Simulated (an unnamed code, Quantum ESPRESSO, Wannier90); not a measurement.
# Ballistic channels from Wannier functions: zigzag Li chain, bond 2.95 Å, width 1.2 Å, part 3 of 6

How many channels does the wire offer, and does a small Wannier basis get them right? The wire: zigzag Li chain, bond 2.95 Å, width 1.2 Å.

Quantum ESPRESSO 7.5 and Wannier90 3.1.0; plane-wave DFT, PBE, GBRV ultrasoft pseudopotentials; cross-check by the unnamed code with PAW datasets.

So far. Step 2 (Ground state): The run needed 10 iterations to bring the estimated error under 1e-07 Ry; the largest force on any atom, held or free, is 0.16 eV/Å. Step 6 (Wannier functions and transport, with num_wann = 2): The frozen window can't hold more states than there are functions: narrow it or add projections.

### 7. Neighbour list from wannier90 -pp

Level of this step: maximally localised Wannier functions and ballistic conductance; plane-wave DFT, PBE, GBRV ultrasoft pseudopotentials (Wannier90).

The cure tried: more projections, so that every state of the frozen window has its function.

The .win file sets projections and windows: states in the frozen window are kept exactly, the outer window gives room to disentangle.

Contents of wan.win:

```
num_wann = 8
num_bands = 31
num_iter = 200
num_print_cycles = 20
conv_tol = 1e-8
conv_window = 5
guiding_centres = true
dis_num_iter = 1500
dis_conv_tol = 1e-8
dis_win_min = -13.5658
dis_win_max = 17.4342
dis_froz_max = -1.0658
search_shells = 120
fermi_energy = -2.5658

transport = true
transport_mode = bulk
one_dim_axis = z
dist_cutoff = 16.07
dist_cutoff_mode = one_dim
tran_win_min = -4.0
tran_win_max = 2.0
tran_energy_step = 0.02

bands_plot = true
bands_num_points = 96
begin kpoint_path
G 0.0 0.0 0.0 Z 0.0 0.0 0.5
end kpoint_path

begin projections
Li:s;p
end projections

begin unit_cell_cart
ang
  9.0000000000 0.0000000000 0.0000000000
  0.0000000000 8.0000000000 0.0000000000
  0.0000000000 0.0000000000 5.3898051913
end unit_cell_cart

begin atoms_frac
  Li -0.0666666667 0.0000000000 0.0000000000
  Li 0.0666666667 0.0000000000 0.5000000000
end atoms_frac

mp_grid = 1 1 6
begin kpoints
  0.0 0.0 0.0000000000
  0.0 0.0 0.1666666667
  0.0 0.0 0.3333333333
  0.0 0.0 0.5000000000
  0.0 0.0 0.6666666667
  0.0 0.0 0.8333333333
end kpoints
```

The run is started by

```sh
$ OMP_NUM_THREADS=1 wannier90.x -pp wan > wan.pp.log
```

The program printed:

```text
[banner, memory and clock lines left out]
+---------------------------------------------------+
             |                                                   |
             |                   WANNIER90                       |
             |                                                   |
             +---------------------------------------------------+
             |                                                   |
             |        Welcome to the Maximally-Localized         |
             |        Generalized Wannier Functions code         |
             |                             |
             |                                                   |
             |                                                   |
             |  Wannier90 Developer Group:                       |
             |    Giovanni Pizzi    (EPFL)                       |
             |    Valerio Vitale    (Cambridge)                  |
             |    David Vanderbilt  (Rutgers University)         |
             |    Nicola Marzari    (EPFL)                       |
             |    Ivo Souza         (Universidad del Pais Vasco) |
             |    Arash A. Mostofi  (Imperial College London)    |
             |    Jonathan R. Yates (University of Oxford)       |
             |                                                   |
             |  For the full list of Wannier90 3.x authors,      |
             |  please check the code documentation and the      |
             |  README on the GitHub page of the code            |
             |                                                   |
             |                                                   |
             |                                                   |
             |  [ref] "Wannier90 as a community code:            |
             |        new features and applications",            |
             |        165902 (2020).                             |
             |            |
             |                                                   |
             |  in any publications arising from the use of      |
             |                                                   |
             |  [ref] "Maximally Localized Generalised Wannier   |
             |         Functions for Composite Energy Bands"     |
             |         N. Marzari and D. Vanderbilt              |
             |         Phys. Rev. B 56 12847 (1997)              |
             |                                                   |
             |  [ref] "Maximally Localized Wannier Functions     |
             |         for Entangled Energy Bands"               |
             |         I. Souza, N. Marzari and D. Vanderbilt    |
             |         Phys. Rev. B 65 035109 (2001)             |
             |                                                   |
             |                                                   |
             | Copyright (c) 1996-2020                           |
             |        The Wannier90 Developer Group and          |
             |        individual contributors                    |
             |                                                   |
             |      Release: 3.1.0        5th March    2020      |
             |                                                   |
             | This program is free software; you can            |
             | redistribute it and/or modify it under the terms  |
             | of the GNU General Public License as published by |
             | the Free Software Foundation; either version 2 of |
             | the License, or (at your option) any later version|
             |                                                   |
             | This program is distributed in the hope that it   |
             | will be useful, but WITHOUT ANY WARRANTY; without |
             | even the implied warranty of MERCHANTABILITY or   |
             | FITNESS FOR A PARTICULAR PURPOSE. See the GNU     |
             | General Public License for more details.          |
             |                                                   |
             | You should have received a copy of the GNU General|
             | Public License along with this program; if not,   |
             | write to the Free Software Foundation, Inc.,      |
             | 675 Mass Ave, Cambridge, MA 02139, USA.           |
             |                                                   |
             +---------------------------------------------------+
             +---------------------------------------------------+

 ******************************************************************************
 * -> Using CODATA 2006 constant values                                       *
 *    (                      *
 * -> Using Bohr value from CODATA                                            *
 ******************************************************************************

 Running in serial (with parallel executable)

                                    ------
                                    SYSTEM
                                    ------

                              Lattice Vectors (Ang)
                    a_1     9.000000   0.000000   0.000000
                    a_2     0.000000   8.000000   0.000000
                    a_3     0.000000   0.000000   5.389805

                   Unit Cell Volume:     388.06597  (Ang^3)

                        Reciprocal-Space Vectors (Ang^-1)
                    b_1     0.698132   0.000000   0.000000
                    b_2     0.000000   0.785398   0.000000
                    b_3     0.000000   0.000000   1.165754

 *----------------------------------------------------------------------------*
 |   Site       Fractional Coordinate          Cartesian Coordinate (Ang)     |
 +----------------------------------------------------------------------------+
 | Li   1  -0.06667   0.00000   0.00000   |   -0.60000   0.00000   0.00000    |
 | Li   2   0.06667   0.00000   0.50000   |    0.60000   0.00000   2.69490    |
 *----------------------------------------------------------------------------*
                                ------------
                                K-POINT GRID
                                ------------

             Grid size =  1 x  1 x  6      Total points =    6

 *---------------------------------- MAIN ------------------------------------*
 |  Number of Wannier Functions               :                 8             |
 |  Number of Objective Wannier Functions     :                 8             |
 |  Number of input Bloch states              :                31             |
[...]
|  Use phases for initial projections        :                 F             |
 |  Iterations before starting guiding centres:                 0             |
 |  Iterations between using guiding centres  :                 1             |
 *----------------------------------------------------------------------------*
 *------------------------------- DISENTANGLE --------------------------------*
 |  Using band disentanglement                :                 T             |
 |  Total number of iterations                :              1500             |
 |  Mixing ratio                              :             0.500             |
 |  Convergence tolerence                     :         1.000E-08             |
 |  Convergence window                        :                 3             |
 *----------------------------------------------------------------------------*
 *-------------------------------- PLOTTING ----------------------------------*
 |  Plotting interpolated bandstructure       :                 T             |
 |   Number of K-path sections                :                 1             |
 |   Divisions along first K-path section     :                96             |
 |   Output format                            :           gnuplot             |
 |   Output mode                              :               s-k             |
 *----------------------------------------------------------------------------*
 |   K-space path sections:                                                   |
 |    From: G       0.000  0.000  0.000     To: Z       0.000  0.000  0.500   |
 *----------------------------------------------------------------------------*
 *------------------------------- TRANSPORT ----------------------------------*
 |  Transport mode                            :              bulk             |
 |   Hamiltonian from external files          :                 F             |
 |   System extended in                       :                 z             |
 |   Centre of the unit cell to which WF are translated (fract. coords):      |
 |                                       0.000000,    0.000000,    0.000000   |
 |  Fermi energy (eV)                         :            -2.566             |
 *----------------------------------------------------------------------------*

 *---------------------------------- K-MESH ----------------------------------*
 +----------------------------------------------------------------------------+
 |                    Distance to Nearest-Neighbour Shells                    |
 |                    ------------------------------------                    |
 |          Shell             Distance (Ang^-1)          Multiplicity         |
 |          -----             -----------------          ------------         |
 |             1                   0.194292                      2            |
 |             2                   0.388585                      2            |
 |             3                   0.582877                      2            |
 |             4                   0.698132                      2            |
 |             5                   0.724664                      4            |
 |             6                   0.777169                      2            |
 |             7                   0.785398                      2            |
 |             8                   0.798991                      4            |
 |             9                   0.809073                      4            |
 |            10                   0.876270                      4            |
 |            11                   0.909469                      4            |
 |            12                   0.971461                      2            |
 |            13                   0.978057                      4            |
 |            14                   1.044691                      4            |
 |            15                   1.050827                      4            |
 |            16                   1.068638                      8            |
[...]
|           113                   2.438663                      8            |
 |           114                   2.452040                      8            |
 |           115                   2.457446                      4            |
 |           116                   2.460239                      4            |
 |           117                   2.465115                      8            |
 |           118                   2.481057                      4            |
 |           119                   2.487979                      8            |
 |           120                   2.497242                      4            |
 +----------------------------------------------------------------------------+
 | The b-vectors are chosen automatically                                     |
 | SVD found small singular value, Rejecting this shell and trying the next   |
 | The following shells are used:   1,  4,  7                                 |
 +----------------------------------------------------------------------------+
 |                        Shell   # Nearest-Neighbours                        |
 |                        -----   --------------------                        |
 |                          1               2                                 |
 |                          4               2                                 |
 |                          7               2                                 |
 +----------------------------------------------------------------------------+
 | Completeness relation is fully satisfied [Eq. (B1), PRB 56, 12847 (1997)]  |
 +----------------------------------------------------------------------------+
 |                  b_k Vectors (Ang^-1) and Weights (Ang^2)                  |
 |                  ----------------------------------------                  |
 |            No.         b_k(x)      b_k(y)      b_k(z)        w_b           |
 |            ---        --------------------------------     --------        |
 |             1         0.000000    0.000000    0.194292    13.245212        |
 |             2         0.000000    0.000000   -0.194292    13.245212        |
 |             3         0.698132    0.000000    0.000000     1.025877        |
 |             4        -0.698132    0.000000    0.000000     1.025877        |
 |             5         0.000000    0.785398    0.000000     0.810569        |
 |             6         0.000000   -0.785398    0.000000     0.810569        |
 +----------------------------------------------------------------------------+
 |                           b_k Directions (Ang^-1)                          |
 |                           -----------------------                          |
 |            No.           x           y           z                         |
 |            ---        --------------------------------                     |
 |             1         0.000000    0.000000    0.194292                     |
 |             2         0.698132    0.000000    0.000000                     |
 |             3         0.000000    0.785398    0.000000                     |
 +----------------------------------------------------------------------------+

 *============================================================================*

 Starting a new Wannier90 calculation ...

 Exiting... wan.nnkp written.
```

### 8. Overlaps and projections

pw2wannier90.x computes the overlaps between neighbouring k-points and the projections.

Contents of wan.p2w.in:

```
&inputpp
  prefix = 'nscf'
  outdir = './out'
  seedname = 'wan'
  write_mmn = .true.
  write_amn = .true.
  write_unk = .false.
/
```

The run is started by

```sh
$ OMP_NUM_THREADS=1 mpirun -n 4 pw2wannier90.x -in wan.p2w.in > wan.p2w.out
```

The program printed:

```text
[banner, memory and clock lines left out]
Program PW2WANNIER v.7.5 starts
[citation notice left out]

[...]
Reading nscf_save data

     ./out/nscf.save/

     IMPORTANT: XC functional enforced from input :
     Exchange-correlation= PBE
                           (   1   4   3   4   0   0   0)
     Any further DFT definition will be discarded
     Please, verify this is what you really want

     Reading collected, re-writing distributed wavefunctions

      Spin CASE ( default = unpolarized )

  Wannier mode is: standalone

  -----------------
  *** Reading nnkp
  -----------------

  Checking info from wannier.nnkp file

  - Real lattice is ok
  - Reciprocal lattice is ok
  - K-points are ok
  - Number of wannier functions is ok (  8)
  - All guiding functions are given

  Projections:
   -0.066670    0.000000    0.000000  0  1  1    1.000000
   -0.066670    0.000000    0.000000  1  1  1    1.000000
   -0.066670    0.000000    0.000000  1  2  1    1.000000
   -0.066670    0.000000    0.000000  1  3  1    1.000000
    0.066670    0.000000    0.299434  0  1  1    1.000000
    0.066670    0.000000    0.299434  1  1  1    1.000000
    0.066670    0.000000    0.299434  1  2  1    1.000000
    0.066670    0.000000    0.299434  1  3  1    1.000000

  Reading data about k-point neighbours

  All neighbours are found

  Opening pp-files

  *** Compute  A projections

  Number of local k points =        6
       1       2       3       4       5       6
  AMN calculated

  ---------------
  *** Compute  M
  ---------------

  Number of local k points =        6
       1       2       3       4       5       6
  MMN calculated

  *** Orbital terms are not computed

  *** SHC terms are not computed

  ----------------
  *** Write bands
  ----------------

  *** Plot info is not printed

  *** Parity info is not printed

  ------------
  *** Stop pp
  ------------

     Internal routines:
```

[end of part 3 of 6]

[Logs are printed without paths, hosts, clocks, repeated set-up lines and the standing remarks that a program may print on its own settings, such as how far it seeks lower states.]

[Hosts, paths, dates, database ids (printed as entryN), source tags and the programs' standing remarks are cut or masked in the printed files.]

[Maps of the electrostatic potential energy from the unnamed code leave out the sawtooth potential of an applied field or a dipole correction, so their vacuum need not be flat; planar profiles and work functions include it.]
